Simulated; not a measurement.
# MoS2/WS2 (van der Waals superlattice) (P3m1): converging the G0W0 gap

Wanted: a G0W0 gap for MoS2/WS2 (van der Waals superlattice) (P3m1) that is converged in bands and cutoff, or an estimate of the limit.

Main program and level: unnamed code; G0W0 on PBEsol, plane waves, PAW; PAW set soft_1.

The structure was built from a prototype and need not be the compound's stable phase.

## Step 1: The structure

Symmetry: P-6m2, No. 187, hexagonal system. Conventional cell: a = 3.112 Å, b = 3.112 Å, c = 11.744 Å, α = 90.00°, β = 90.00°, γ = 120.00°. Mo has 6 S at 2.38 Å nearest. Nearest to S lie 3 Mo at 2.38 Å. W has 6 S at 2.39 Å nearest. S has 3 W at 2.39 Å nearest. Farther neighbours and most contacts between anions are not listed.

The structure was relaxed with PBEsol-D3(BJ). The runs that relaxed it are not among those shown. Spin-orbit coupling is left out unless a step names it.

## Step 2: 103 empty bands, screening to 60 eV

G0W0 replaces the xc potential by the self-energy, built once from these orbitals. Only a window of levels is corrected, while the sums run over the empty bands that the input names. This step takes PAW set soft_1 files.

File input.yaml:

```yaml
crystal:
  lattice:
    - [3.1121120014, 0.0, 0.0]
    - [-1.5560560007, 2.6951680527, 0.0]
    - [0.0, 0.0, 11.7440162626]
  atoms:
    - { symbol: Mo, position: [0.3333333333, 0.6666666667, 0.2499747247] }
    - { symbol: S, position: [0.6666666667, 0.3333333333, 0.3829651741] }
    - { symbol: S, position: [0.6666666667, 0.3333333333, 0.1169856793] }
    - { symbol: W, position: [0.6666666667, 0.3333333333, 0.750025261] }
    - { symbol: S, position: [0.3333333333, 0.6666666667, 0.8840237041] }
    - { symbol: S, position: [0.3333333333, 0.6666666667, 0.6160254567] }
kpoints:
  mp_grid: { grid: [9, 9, 2] }
hamiltonian:
  xc: pbesol
  pseudopotentials: { kind: paw, paw: { folder: soft_1 }, xc_functional: pbe }
scf:
  occupations: { method: fixed }
gw:
  n_empty_bands: 103
  ecut_chi: 60
  qp_bands: [v2, c2]
  qp_kpoints: band_edges
  screening: { model: contour_deformation }
```

Run with:

```console
> dft run input.yaml --threads 3 --pin off --max-ram 92160MiB --backend cuda --events-out ev --progress --plain --runs-dir out --devices 1 --max-vram 13GiB
```

Numbers of over 12 decimals in the logs are rounded to 6 here.

Output:

```text
GPUs: using 1 of 1 available (devices: 1).
Engine: dft, x86_64-unknown-linux-gnu
Pseudopotentials: kind: paw
Pseudopotential: Mo, paw, valence charge 14, recommended cutoff 420 eV (normal), soft_1/Mo.paw
Pseudopotential: S, paw, valence charge 6, recommended cutoff 420 eV (normal), soft_1/S.paw
Pseudopotential: W, paw, valence charge 14, recommended cutoff 420 eV (normal), soft_1/W.paw
Functional definition: PBEsol
  exchange = pbesol_x
  correlation = pbesol_c
device memory: the entry about to start is reckoned to put 1.2 GiB on a device that reports 53.1 GiB free (of which the cap on the GPU budget leaves the run 13.0 GiB)
GPU FFT provider: cuFFT
GPU libraries: cuBLAS 13.8.2, cuFFT 12.4.0, cuSOLVER 12.3.4
Crystal: 6 atoms, lattice volume = 98.505 Å³
Basis set: ecut = 420 eV, 1899 PW (Γ)
Bands: 32, of which v1, the nominal top of the filled ones, is band 26 counted from 1 (25 counted from 0)
Symmetry: 6 space group operations
Space group: P3m1 (ITA 156), of the structure as read, at distance tolerance 4.6e-5 Å
k-points: 24 of 162 (time reversal used)
Non-local potential: Mo, projectors of the file, l = 0: 3, l = 1: 2, l = 2: 2, l = 3: 1
Non-local potential: S, projectors of the file, l = 0: 2, l = 1: 2, l = 2: 1
Non-local potential: W, projectors of the file, l = 0: 3, l = 1: 2, l = 2: 2, l = 3: 1
PAW form: soft (Blöchl's): semilocal exchange-correlation on the pseudo side does not see the compensation charge
PAW frozen core: Mo, regenerated for the run's functional, and the local potential with it (the file was generated under x = pbe(κ = 0.804, μ = 0.219515), c = pbe(β = 0.066725))
PAW frozen core: S, regenerated for the run's functional, and the local potential with it (the file was generated under x = pbe(κ = 0.804, μ = 0.219515), c = pbe(β = 0.066725))
PAW frozen core: W, regenerated for the run's functional, and the local potential with it (the file was generated under x = pbe(κ = 0.804, μ = 0.219515), c = pbe(β = 0.066725))
PAW one-centre angular grid: Mo, 590 points (default); XC on 64 Gauss nodes
PAW one-centre angular grid: S, 110 points (default); XC on 64 Gauss nodes
PAW one-centre angular grid: W, 590 points (default); XC on 64 Gauss nodes
Initial density: superposition of atomic densities (chi_scale 0.1, normalization cell), built separately for each of the 2 bonded fragments (scf.initial_density.interfragment_charge_transfer: auto; true builds it for the cell as a whole; a typed value also counts as a typed key of the start: scf.initial_density.chi_scale says what that changes, if anything)
Initial wavefunctions: pseudopotential atomic-orbital guess
GPU buffer pool allocated for 46080 grid points (all kernels)
GPU transforms: local potential and band sums: pruned to the plane-wave sphere, on 24×24×80
Functional: x = pbesol(κ = 0.804, μ = 0.123457), c = pbesol(β = 0.046)
SCF iter   1: F=—  HF=-18701.509767 eV  |F-HF|=—  |Δ(HF+E_count)|=         —  Δρ=5.28e-2  dr2=4.14e0  ethr=3.10e-3  ⟨swp⟩=5.1  Hψ=3470  notcnv=0  defer=31
preconditioner: auto → Resta (q_TF=auto, 2.453 Å⁻¹)  ε∞=7.9  [insulator: Δε(μ)=0.606 eV  Ē_g=8.543 eV  n_scr=26 (ndim 8)  ℏωp=22.4 eV  f_vac=0.000  ε∞_Penn≈7.9]
SCF iter   2: F=—  HF=-18700.549268 eV  |F-HF|=—  |Δ(HF+E_count)|=   9.60e-1  Δρ=2.61e-2  dr2=1.35e0  ethr=3.10e-3  ⟨swp⟩=2.8  Hψ=1377  notcnv=0  defer=71
SCF iter   3: F=—  HF=-18700.250665 eV  |F-HF|=—  |Δ(HF+E_count)|=   2.99e-1  Δρ=1.33e-2  dr2=2.72e-1  ethr=2.59e-3  ⟨swp⟩=2.8  Hψ=2139  notcnv=0  defer=76
SCF iter   4: F=—  HF=-18700.197820 eV  |F-HF|=—  |Δ(HF+E_count)|=   5.28e-2  Δρ=3.42e-3  dr2=1.41e-2  ethr=5.22e-4  ⟨swp⟩=2.5  Hψ=1178  notcnv=0  defer=91
SCF iter   5: F=—  HF=-18700.197426 eV  |F-HF|=—  |Δ(HF+E_count)|=   3.94e-4  Δρ=1.03e-3  dr2=1.88e-3  ethr=2.72e-5  ⟨swp⟩=2.4  Hψ=1314  notcnv=0  defer=96
SCF iter   6: F=—  HF=-18700.197525 eV  |F-HF|=—  |Δ(HF+E_count)|=   9.86e-5  Δρ=4.16e-4  dr2=3.04e-4  ethr=3.61e-6  ⟨swp⟩=2.1  Hψ=1147  notcnv=0  defer=95
SCF iter   7: F=—  HF=-18700.197633 eV  |F-HF|=—  |Δ(HF+E_count)|=   1.08e-4  Δρ=1.18e-4  dr2=1.79e-5  ethr=5.86e-7  ⟨swp⟩=2.0  Hψ=1066  notcnv=0  defer=80
SCF iter   8: F=—  HF=-18700.197643 eV  |F-HF|=—  |Δ(HF+E_count)|=   1.02e-5  Δρ=2.75e-5  dr2=1.04e-6  ethr=3.44e-8  ⟨swp⟩=2.0  Hψ=1105  notcnv=0  defer=55
SCF iter   9: F=-18700.197644 eV  HF=-18700.197644 eV  |F-HF|=9.48e-9  |Δ(HF+E_count)|=   1.01e-6  Δρ=6.35e-6  dr2=4.26e-8  ethr=1.92e-10  ⟨swp⟩=7.8  Hψ=4127  notcnv=0
SCF 1 converged in 9 iterations: F = -18700.197644 eV  dr2 = 4.26e-8
  greatest PAW one-centre occupation: 0.999 electrons in one spin orbital (limit 2), on the W atom at site 3 (counted from 0), in its partial waves of l = 0
device memory: the entry about to start is reckoned to put 1.2 GiB (of the 1.3 GiB reckoned in all, the device holds 0.1 GiB already) on a device that reports 53.0 GiB free (of which the cap on the GPU budget leaves the run 12.9 GiB)
NSCF: frozen V_eff on 24 k-points, pencils in batches of 32, up to order 128
the band table was solved once the SCF had ended and its energy, with any forces and stress, was formed, with the checks that follow a solve (3216 applications of the Hamiltonian). They found nothing against the state; the energy, forces and stress were not computed again (output.eigenvalues in the input reference)
device memory: the entry about to start is reckoned to put 4.1 GiB on a device that reports 53.1 GiB free (of which the cap on the GPU budget leaves the run 13.0 GiB)
NSCF: frozen V_eff on 24 k-points
G₀W₀ screening: q 1/24
[... further progress lines ...]
device memory: the entry about to start is reckoned to put 0.5 GiB on a device that reports 53.5 GiB free (of which the cap on the GPU budget leaves the run 13.0 GiB)
NSCF: frozen V_eff on 1 k-points
device memory: the entry about to start is reckoned to put 0.5 GiB on a device that reports 53.5 GiB free (of which the cap on the GPU budget leaves the run 13.0 GiB)
NSCF: frozen V_eff on 1 k-points
SCF converged after 9 iterations
Free energy (F): -18700.197644 eV
Harris-Foulkes:  -18700.197644 eV  (|F-HF|=9.48e-9)
Internal energy: -18700.197644 eV  (E = F + TS)
E sigma→0 (E₀):  -18700.197644 eV
Fermi energy:    12.735333 eV
--- Per-component energies (eV) ---
  E_band       = -280.239661
  E_kinetic    = 1274.549427
  E_local      = -3266.655343  (includes V_loc(G=0)·N_el)
  E_nonlocal   = 266.342726
  E_hartree    = 1297.555985
  E_xc         = -796.996998
  E_vxc        = -785.813518  (∫ρ·V_xc dr)
  E_paw        = -13974.633660  (= ΣΔE_a)
  E_vpaw       = -363.774735  (= ΣTr[D̂ρ^β])
  E_aug_tail   = 0.000194  (compensation charges beyond the density's cutoff)
  E_ewald      = -3501.038931
  E_core_change = 0.678955  (= ΣΔE_core)
  E_smearing   = -0.000000  (= −TS)
  E_closure    = -0.000000  (closes the sum)
  Σ components = -18700.197644   (vs F -18700.197644, Δ=0.00e0)
--- Band table (eV; the first three rows and the last of 24) ---
  k-point 0: bands = [... 22 lower, 10.4823, 11.1327, 11.6211, 12.7353, 14.7282, 14.7282, 14.8838, 14.8838, ... 2 higher]
  k-point 1: bands = [... 22 lower, 10.4629, 10.4629, 12.3803, 12.5114, 14.7111, 14.7111, 14.9239, 14.9239, ... 2 higher]
  k-point 2: bands = [... 22 lower, 10.4620, 11.1785, 11.6664, 12.2329, 14.5746, 14.5767, 14.6480, 14.9132, ... 2 higher]
  k-point 23: bands = [... 22 lower, 9.4683, 9.4726, 11.7501, 11.9189, 13.7116, 14.0679, 14.6818, 15.0380, ... 2 higher]
--- G₀W₀: contour deformation, 7 samples at zero and on the imaginary axis and 2 off it, 162 q-points, 103 empty bands' worth ---
  eigenvalues of the whole cell's RPA ε∞ on this k-mesh (on a slab, of 1 + 4πα/V) = 8.2681, 15.3624, 15.3624; static W/v taken at q = 0 is 0.079118
  gw.qp_kpoints: band_edges: 16 of 24 stored k-points solved, in 1 pass; an edge of the gap read off the rows below is read off those points alone
    valence top: of the k-points left out ik 11 came nearest to being solved in a further pass, in band 25 (counted from 1, as in the quasiparticle table): it holds the edge there only if its correction is more favourable than any solved in that band by at least 1.191 eV; those differ by 0.434 eV
    conduction bottom: of the k-points left out ik 15 came nearest to being solved in a further pass, in band 27 (counted from 1, as in the quasiparticle table): it holds the edge there only if its correction is more favourable than any solved in that band by at least 0.635 eV; those differ by 0.232 eV
    ik  band        ε_KS         Σx   Σc(E_QP)       V_xc       Z   E_QP_lin       E_QP  E_QP is
     0    25     11.6211   -18.7485     2.2805   -16.5645  0.7675    11.7175    11.7176  root
     0    26     12.7353   -19.5985     0.8693   -19.1794  0.7650    13.1843    13.1855  root
     0    27     14.7282   -13.7238    -3.8868   -18.4763  0.7561    15.6081    15.5938  root
     0    28     14.7282   -13.7238    -3.8868   -18.4763  0.7561    15.6081    15.5938  root
     1    25     12.3803   -19.4962     1.2197   -18.6990  0.7604    12.8014    12.8028  root
     1    26     12.5114   -19.2577     1.1693   -18.4316  0.7703    12.8536    12.8545  root
     1    27     14.7111   -13.7394    -3.8549   -18.4557  0.7567    15.5866    15.5725  root
     1    28     14.7111   -13.7394    -3.8549   -18.4557  0.7567    15.5866    15.5725  root
     2    25     11.6664   -18.8062     2.2697   -16.6392  0.7675    11.7689    11.7691  root
     2    26     12.2329   -19.3300     1.0993   -18.6392  0.7641    12.6400    12.6413  root
     2    27     14.5746   -13.8421    -3.9679   -18.7111  0.7609    15.4905    15.4757  root
     2    28     14.5767   -13.9188    -3.7610   -18.4669  0.7512    15.3768    15.3637  root
     3    25     12.0624   -19.4340     1.3700   -18.4643  0.7590    12.4611    12.4626  root
     3    26     12.1624   -19.2028     1.3245   -18.2000  0.7687    12.4831    12.4840  root
     3    27     14.5648   -13.8922    -3.9552   -18.7432  0.7606    15.4751    15.4606  root
     3    28     14.6404   -13.9424    -3.7936   -18.5319  0.7478    15.4506    15.4363  root
     4    25     11.0963   -18.8792     2.4048   -16.5672  0.7604    11.1889    11.1890  root
     4    26     11.1918   -19.1789     1.5820   -17.9452  0.7570    11.5385    11.5400  root
     4    27     13.8343   -13.6738    -3.5891   -18.0434  0.7656    14.6237    14.6148  root
     4    28     14.2650   -14.3329    -3.6527   -18.8121  0.7541    15.1041    15.0914  root
     6    25     10.6329   -19.6973     2.3384   -17.5912  0.7568    10.8644    10.8651  root
     6    26     10.8712   -19.1136     1.7667   -17.6912  0.7534    11.2138    11.2156  root
     6    27     14.0144   -14.2091    -3.8528   -18.9145  0.7599    14.8795    14.8669  root
     6    28     14.1420   -15.3853    -3.9199   -20.2518  0.7486    15.1064    15.0887  root
[...]
22    25     11.6810   -18.8138     0.9418   -18.3381  0.7600    12.1452    12.1471  root
    22    26     12.0513   -19.1621     0.8733   -18.7201  0.7681    12.4811    12.4825  root
    22    27     13.7078   -16.1990    -3.5137   -20.6951  0.7535    14.7050    14.6902  root
    22    28     14.0677   -15.8571    -3.4178   -20.1381  0.7729    14.9409    14.9310  root
    23    25     11.7501   -19.0722     0.8682   -18.7308  0.7565    12.2747    12.2770  root
    23    26     11.9189   -18.6237     0.9134   -18.0702  0.7723    12.2778    12.2788  root
    23    27     13.7116   -16.1855    -3.5125   -20.6793  0.7536    14.7076    14.6928  root
    23    28     14.0679   -15.8661    -3.4180   -20.1476  0.7728    14.9412    14.9313  root
```

It took 36 s on 1 × NVIDIA H100 80GB HBM3 (shared by 6 runs) with 3 threads of AMD EPYC 7R13 (Zen 3), shared host; peak memory 1.2 GiB; 54 s of CPU time.

The column dr2 measures how far the density is from self-consistency, as an energy; F and HF (Harris–Foulkes) agree once it is small.

This step gave:

* bands summed: 129
* RPA ε∞ on this mesh (eigenvalues): 8.268, 15.36, 15.36
* plane waves in the screening matrix: 93
* q-points in the mesh: 162
* G0W0 gap on the mesh: 1.013 eV
* k of the valence top: 0, 0, 0
* k of the conduction bottom: 0.1111, 0.2222, 0
* starting gap on the mesh: 0.6969 eV
* Z at the valence top: 0.7650
* Z at the conduction bottom: 0.7701
* least direct G0W0 gap on the computed points: 2.208 eV

The gap on the mesh goes from 0.70 eV to 1.01 eV, a correction of +0.32 eV. Between the two edge states, bare exchange in place of the xc potential would open the gap by 4.61 eV, and correlation takes back 4.29 eV.

## Step 3: 410 empty bands, screening to 150 eV

Another rung: the empty bands reach about as high as the screening cutoff, so the two stay in balance.

Changes to input.yaml since step 2:

```diff
@@ -20,4 +20,4 @@
 gw:
-  n_empty_bands: 103
-  ecut_chi: 60
+  n_empty_bands: 410
+  ecut_chi: 150.0
   qp_bands: [v2, c2]
```

Output:

```text
GPUs: using 1 of 1 available (devices: 1).
[...]
GPU FFT provider: cuFFT
GPU libraries: cuBLAS 13.8.2, cuFFT 12.4.0, cuSOLVER 12.3.4
Crystal: 6 atoms, lattice volume = 98.505 Å³
Basis set: ecut = 420 eV, 1899 PW (Γ)
Bands: 32, of which v1, the nominal top of the filled ones, is band 26 counted from 1 (25 counted from 0)
[... 1 set-up line as in the run before ...]
[...]
k-points: 24 of 162 (time reversal used)
[...]
GPU buffer pool allocated for 46080 grid points (all kernels)
[...]
SCF iter   1: F=—  HF=-18701.509767 eV  |F-HF|=—  |Δ(HF+E_count)|=         —  Δρ=5.28e-2  dr2=4.14e0  ethr=3.10e-3  ⟨swp⟩=5.1  Hψ=3470  notcnv=0  defer=31
[...]
SCF iter   9: F=-18700.197644 eV  HF=-18700.197644 eV  |F-HF|=9.48e-9  |Δ(HF+E_count)|=   1.01e-6  Δρ=6.35e-6  dr2=4.26e-8  ethr=1.92e-10  ⟨swp⟩=7.8  Hψ=4127  notcnv=0
SCF 1 converged in 9 iterations: F = -18700.197644 eV  dr2 = 4.26e-8
[...]
NSCF: frozen V_eff on 24 k-points, pencils in batches of 32, up to order 128
[...]
NSCF: frozen V_eff on 24 k-points
G₀W₀ screening: q 1/24
[... further progress lines ...]
[...]
SCF converged after 9 iterations
Free energy (F): -18700.197644 eV
[...]
Internal energy: -18700.197644 eV  (E = F + TS)
E sigma→0 (E₀):  -18700.197644 eV
Fermi energy:    12.735333 eV
[...]
--- Band table (eV; the first three rows and the last of 24) ---
  k-point 0: bands = [... 22 lower, 10.4823, 11.1327, 11.6211, 12.7353, 14.7282, 14.7282, 14.8838, 14.8838, ... 2 higher]
  k-point 1: bands = [... 22 lower, 10.4629, 10.4629, 12.3803, 12.5114, 14.7111, 14.7111, 14.9239, 14.9239, ... 2 higher]
  k-point 2: bands = [... 22 lower, 10.4620, 11.1785, 11.6664, 12.2329, 14.5746, 14.5767, 14.6480, 14.9132, ... 2 higher]
  k-point 23: bands = [... 22 lower, 9.4683, 9.4726, 11.7501, 11.9189, 13.7116, 14.0679, 14.6818, 15.0380, ... 2 higher]
[...]
0    25     11.6211   -18.7485     1.7259   -16.5645  0.7603    11.1601    11.1630  root
     0    26     12.7353   -19.5985     0.3029   -19.1794  0.7558    12.6191    12.6192  root
     0    27     14.7282   -13.7238    -4.4119   -18.4763  0.7484    15.0707    15.0688  root
     0    28     14.7282   -13.7238    -4.4119   -18.4763  0.7484    15.0707    15.0688  root
     1    25     12.3803   -19.4962     0.6668   -18.6990  0.7515    12.2498    12.2500  root
     1    26     12.5114   -19.2577     0.6094   -18.4316  0.7619    12.2943    12.2947  root
     1    27     14.7111   -13.7394    -4.3796   -18.4557  0.7491    15.0497    15.0478  root
     1    28     14.7111   -13.7394    -4.3796   -18.4557  0.7491    15.0497    15.0478  root
[...]
23    25     11.7501   -19.0722     0.3795   -18.7308  0.7490    11.7883    11.7883  root
    23    26     11.9189   -18.6237     0.4170   -18.0702  0.7657    11.7822    11.7825  root
    23    27     13.7116   -16.1855    -4.0391   -20.6793  0.7436    14.1690    14.1662  root
    23    28     14.0679   -15.8661    -3.9609   -20.1476  0.7641    14.3898    14.3885  root
```

The job ended after 1.7 min (1 × NVIDIA H100 80GB HBM3 (shared by 6 runs) with 3 threads; peak memory 2.3 GiB; 3.1 min of CPU time).

Numbers from this step:

```yaml
bands_summed: 436
rpa_eps_infinity_on_this_mesh_eigenvalues: 8.195, 14.83, 14.83
plane_waves_in_the_screening_matrix: 401
q_points_in_the_mesh: 162
g0w0_gap_on_the_mesh: 1.113 eV
k_of_the_valence_top: 0, 0, 0
k_of_the_conduction_bottom: 0.1111, 0.2222, 0
starting_gap_on_the_mesh: 0.6969 eV
z_at_the_valence_top: 0.7558
z_at_the_conduction_bottom: 0.7626
least_direct_g0w0_gap_on_the_computed_points: 2.199 eV
```

Against the run with 9×9×2 mesh, 103 empty bands, screening to 60 eV, PAW set soft_1 files, the gap moves by +0.10 eV.

## Step 4: Convergence and cost

Times are wall times on 1 × NVIDIA H100 80GB HBM3 (shared by 6 runs) with 3 threads of AMD EPYC 7R13 (Zen 3), shared host, good to a factor of about two.

| mesh | files | frequency | bands summed | cutoff (eV) | start (eV) | G0W0 (eV) | time | host memory (GiB) |
| --- | --- | --- | --- | --- | --- | --- | --- | --- |
| 9×9×2 | PAW set soft_1 | contour deformation | 129 | 60 | 0.697 | 1.013 | 36 s | 1.2 |
| 9×9×2 | PAW set soft_1 | contour deformation | 436 | 150 | 0.697 | 1.113 | 1.7 min | 2.3 |

How the two edges are built up, in eV (the quasiparticle level is the starting level plus Σx plus Σc less Vxc):

| run | edge | start | Σx | Σc | Vxc | Z | QP |
| --- | --- | --- | --- | --- | --- | --- | --- |
| 129 bands | valence top | 12.74 | -19.60 | 0.87 | -19.18 | 0.77 | 13.19 |
| 129 bands | conduction bottom | 13.43 | -13.57 | -3.42 | -17.75 | 0.77 | 14.20 |
| 436 bands | valence top | 12.74 | -19.60 | 0.30 | -19.18 | 0.76 | 12.62 |
| 436 bands | conduction bottom | 13.43 | -13.57 | -3.89 | -17.75 | 0.76 | 13.73 |

## Step 5: Outcome

- 129 bands, 60 eV: 1.013 eV
- 436 bands, 150 eV: 1.113 eV
- estimated limit in bands and cutoff: 1.16 eV
- mesh and start: 9×9×2, PBEsol

In words: A line in one over the bands through the two rungs gives 1.16 eV, +0.04 eV from the top rung; with two points alone it is an unchecked estimate. The rungs stand 0.14 eV (129 bands) and 0.04 eV (436 bands) from it. From 129 to 436 bands the gap moves by +0.10 eV while the time grows 2.9-fold. Σc changes by −0.57 eV at the valence top and −0.47 eV at the conduction bottom, so the levels themselves move more than the gap between them. The 9×9×2 mesh misses a band edge: over a band path and its finer mesh (run apart) the PBEsol gap is 0.59 eV, so the G0W0 gap over the zone may lie about 0.11 eV below its value on the mesh. The 9×9×2 mesh is coarse for this cell (its supercell is 23 Å along the shortest edge). The RPA ε∞ on it, from the PBEsol start, is 8.20 and 14.83; such meshes misread the long-range screening, most where the gap is narrow. The many-body steps are scalar-relativistic: spin-orbit coupling is not in them.

[Paths, hosts, dates, memory and timing lines, banners, echoed tables and standing remarks are left out of the program output.]

[Logs are printed without paths, hosts, clocks, repeated set-up lines and the standing remarks that a program may print on its own settings, such as how far it seeks lower states.]

[Runs of the session that timed out or met a known fault of the program may be left out.]

[Cells called generated may have been cut or substituted from an entry of the Crystallography Open Database or the Materials Project.]

[Hosts, paths, dates, database ids (printed as entryN), source tags and the programs' standing remarks are cut or masked in the printed files.]
